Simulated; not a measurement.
## Magnetic state of Mo/1 ML Fe on Mo(001), 2 substrate layers from several starts

A self-consistent run ends on one state, which hangs on the start. Several orders of Mo/1 ML Fe on Mo(001), 2 substrate layers are therefore started and their energies compared.

Program: an electronic-structure code. Level of theory: PBE; plane-wave spin-polarised DFT, collinear, PAW, self-consistent single point; PAW set soft_1. Results are calculated unless marked as measured.

Most raw output is cut from this account.

### Step 1. The structure

The cell holds 4 atoms: 3 Mo and 1 Fe. Its edges and angles: a = 3.147 Å, b = 3.147 Å, c = 18.350 Å, α = 90.0°, β = 90.0°, γ = 90.0°. pseudomorphic film on the measured substrate lattice, hard-sphere layer spacings, unrelaxed, 14 A of vacuum. Vacuum lies along c.

### Step 2. Order 1, typed as ferro +

The density is converged from the given moments; the state reached depends on that start.

All moments start parallel, the simplest order.

File input.yaml:

```yaml
crystal:
  lattice:
    - [3.14683, 0.0, 0.0]
    - [0.0, 3.14683, 0.0]
    - [0.0, 0.0, 18.349637]
  atoms:
    - { symbol: Mo, position: [0.0, 0.0, 0.381479] }
    - { symbol: Mo, position: [0.5, 0.5, 0.467225] }
    - { symbol: Fe, position: [0.0, 0.0, 0.542873], spin: 2.8 }
    - { symbol: Mo, position: [0.5, 0.5, 0.618521] }
magnetization:
  spin_polarized: true
kpoints:
  mp_grid: { grid: [12, 12, 1] }
hamiltonian:
  xc: pbe
  pseudopotentials: { kind: paw, paw: { folder: soft_1 } }
scf:
  occupations: { method: fermi_dirac, width: 0.05 }
  lower_state_search: "off"
checkpoint:
  write: ground.run
  compress: false
  write_wavefunctions: false
  write_every: 100000
output:
  write_density: true
  write_potential: true
  elf: true
  volumetric_format: npy
```

On the command line:

```
dft run input.yaml --threads 4 --pin off --max-ram 8192MiB --backend cpu --events-out ev --progress --plain --runs-dir out
```

The job ended after 19 s (4 threads of Arm Neoverse V1, shared host; peak memory 0.71 GiB).

Site moment by atom:

```tsv
atom	site moment (μB)
Mo1	-0.23
Mo2	0.05
Fe3	2.01
Mo4	-0.20
```

The run ends ferromagnetic, with moments up to 2.01 μB.

Spin density in the ca plane at fractional y = 0.000, with atoms of Mo and Fe within 0.2 Å of it.

Ten even steps from '0' (-0.1 e/Å³) to '9' (3.2 e/Å³), each cell a mean:
```
00000000000000000000001571000000000000000000
00000000000000000000000110000000000000000000
00000000000000000000000000000000000000000000
00000000000000000000000000000000000000000000
00000000000000000000000000000000000000000000
00000000000000000000000000000000000000000000
00000000000000000000000330000000000000000000
00000000000000000000002893000000000000000000
```
Columns run along c (18.3 Å), rows up along a (3.1 Å). Atoms in or near the plane, at fractional coordinates: Mo at (0.38, 0.00), Fe at (0.54, 0.00).

Valence density in the ca plane at fractional y = 0.000, with atoms of Mo and Fe within 0.2 Å of it. It is the smooth field of the valence electrons, not physical close to the nuclei.

Values in e/Å³, 5 rows by 16 columns, each cell a mean:
```
 0  0  0  0  0  2  4  0  7  2  0  0  0  0  0  0
 0  0  0  0  0  0  1  0  0  0  0  0  0  0  0  0
 0  0  0  0  0  0  0  0  0  0  0  0  0  0  0  0
 0  0  0  0  0  1  1  0  1  0  0  0  0  0  0  0
 0  0  0  0  0  2  5  0 12  3  0  0  0  0  0  0
```
Columns run along c (18.3 Å), rows up along a (3.1 Å). Atoms in or near the plane, at fractional coordinates: Mo at (0.38, 0.00), Fe at (0.54, 0.00).

ELF in the ca plane at fractional y = 0.000, with atoms of Mo and Fe within 0.2 Å of it. It is the smooth field of the valence electrons, not physical close to the nuclei.

Ten even steps from '0' (0.00) to '9' (0.83), each cell a mean:
```
00000000000000277763423784245432110000000000
00000000000001257643542332354432100000000000
00000000000111222234443213444332100000000000
00000000000122333455444334444332100000000000
00000000000112222244444323444332100000000000
00000000000011134434542112454332100000000000
00000000000000268863432553245432100000000000
00000000000000276672323994135443210000000000
```
Columns run along c (18.3 Å), rows up along a (3.1 Å). Atoms in or near the plane, at fractional coordinates: Mo at (0.38, 0.00), Fe at (0.54, 0.00).

### Step 3. Run 2 (antiferro q=(1/2,1/2,0) +−)

Wavevectors q are in fractions of the reciprocal vectors of the first cell as typed.

Now an order with opposed moments, at the same cutoff and smearing.

This order needs a doubled cell of 8 atoms.

input.yaml, the sections that differ from step 2:

```yaml
crystal:
  lattice:
    - [6.29366, 0.0, 0.0]
    - [3.14683, 3.14683, 0.0]
    - [0.0, 0.0, 18.349637]
  atoms:
    - { symbol: Mo, position: [0.0, 0.0, 0.381479] }
    - { symbol: Mo, position: [0.5, 0.0, 0.381479] }
    - { symbol: Mo, position: [0.0, 0.5, 0.467225] }
    - { symbol: Mo, position: [0.5, 0.5, 0.467225] }
    - { symbol: Fe, position: [0.0, 0.0, 0.542873], spin: 2.8 }
    - { symbol: Fe, position: [0.5, 0.0, 0.542873], spin: -2.8 }
    - { symbol: Mo, position: [0.0, 0.5, 0.618521] }
    - { symbol: Mo, position: [0.5, 0.5, 0.618521] }
kpoints:
  mp_grid: { grid: [6, 12, 1] }
# magnetization, hamiltonian, scf, checkpoint: as in step 2
# output: removed
```

It took 34 s on 4 threads; peak memory 1.2 GiB; 2.2 min of CPU time.

Site moment by atom:

```tsv
atom	site moment (μB)
Mo1	0.13
Mo2	-0.13
Mo3	0.00
Mo4	0.00
Fe5	2.03
Fe6	-2.03
Mo7	0.00
Mo8	0.00
```

The run ends antiferromagnetic, with moments up to 2.03 μB, 7.77 meV an atom above the first run in free energy.

### Step 4. Start 3: antiferro q=(0,1/2,0) +−

A self-consistent run from these starting moments shows which magnetic state they lead to.

The cell is doubled to 8 atoms to hold this order.

This run holds the same structure in another cell (a 6.294 → 3.147 Å, b 4.450 → 6.294 Å, γ 45.0 → 90.0°).

input.yaml, the sections that differ from step 3:

```yaml
crystal:
  lattice:
    - [3.14683, 0.0, 0.0]
    - [0.0, 6.29366, 0.0]
    - [0.0, 0.0, 18.349637]
  atoms:
    - { symbol: Mo, position: [0.0, 0.0, 0.381479] }
    - { symbol: Mo, position: [0.0, 0.5, 0.381479] }
    - { symbol: Mo, position: [0.5, 0.25, 0.467225] }
    - { symbol: Mo, position: [0.5, 0.75, 0.467225] }
    - { symbol: Fe, position: [0.0, 0.0, 0.542873], spin: 2.8 }
    - { symbol: Fe, position: [0.0, 0.5, 0.542873], spin: -2.8 }
    - { symbol: Mo, position: [0.5, 0.25, 0.618521] }
    - { symbol: Mo, position: [0.5, 0.75, 0.618521] }
kpoints:
  mp_grid: { grid: [12, 6, 1] }
# magnetization, hamiltonian, scf, checkpoint: as in step 3
```

It took 59 s on 4 threads; peak memory 1.4 GiB; 3.9 min of CPU time.

Site moment by atom:

```tsv
atom	site moment (μB)
Mo1	0.02
Mo2	-0.02
Mo3	0.00
Mo4	0.00
Fe5	2.04
Fe6	-2.04
Mo7	0.00
Mo8	0.00
```

The run ends antiferromagnetic, with moments up to 2.04 μB, 2.20 meV an atom above the first run in free energy.

### Step 5. The states side by side

Lowest of the starts tried; no proof of the ground state. Ranking, by row:

```tsv
typed order	final state	order kept	energy over the lowest (meV an atom)	energy (meV a magnetic atom)	largest moment (μB)	net moment (μB a cell)	atoms
ferro +	ferromagnetic	yes	0	0	2.015	1.427	4
antiferro q=(0,1/2,0) +-	antiferromagnetic	yes	2.197	8.788	2.036	0	8
antiferro q=(1/2,1/2,0) +-	antiferromagnetic	yes	7.77	31.08	2.035	0	8
```

### Step 6. Against a Heisenberg model

Couplings from a run on the lowest state (constrained moments), the nearest shells, then any above a tenth of the largest J:

```tsv
pair	distance (Å)	mean J (meV)	range within the shell (meV)
Fe–Fe	3.15	4.49	0
Fe–Fe	4.45	-0.418	0
Fe–Fe	6.29	-0.177	0
```

With E = −Σ J e·e over ordered pairs, summed pair by pair out to 7.04 Å, the orders cost (meV a magnetic atom):

```tsv
typed order	self-consistent	from the couplings
ferro +	0.0	0.0
antiferro q=(0,1/2,0) +-	8.8	11.7
antiferro q=(1/2,1/2,0) +-	31.1	30.0
```

### Step 7. Summary of results

```
lowest state found                : ferromagnetic (typed ferro +)
largest site moment in that state : 2.01 μB
net moment a cell in that state   : 1.43 μB
next state                        : antiferromagnetic, 8.79 meV a magnetic atom higher
```

**Reading.** Of the runs that finished, the ferromagnetic state from the start «ferro +» lies lowest, with moments up to 2.01 μB, 8.8 meV a magnetic atom below the next, an antiferromagnetic state. The moments on Fe change by no more than 2 % between the orders, so they keep their size. The couplings rank the orders as the self-consistent runs do; the largest miss is 2.88 meV, on an order at 8.79 meV. These are free energies at a smearing of 0.05 eV; extrapolated to zero width the step to the next state is 10.4 meV a magnetic atom.

What this leaves open: Only free energies at a smearing of 0.05 eV are compared; with states at the Fermi level the differences shift at zero width. Only 3 distinct collinear end states were compared; further patterns, canted and longer-period orders are not in the ranking. The program's own search for lower states was off in the run that this rests on.

[Logs and program files are shortened in this print: banners, set-up blocks, solver, clock and traceback lines can be left out without a mark of their own.]

[Logs are printed without paths, hosts, clocks, repeated set-up lines and the standing remarks that a program may print on its own settings, such as how far it seeks lower states.]

[Hosts, paths, dates, database ids (printed as entryN), source tags and the programs' standing remarks are cut or masked in the printed files.]

[Where a cell is said to come from a database of computed structures, the database is the Materials Project.]
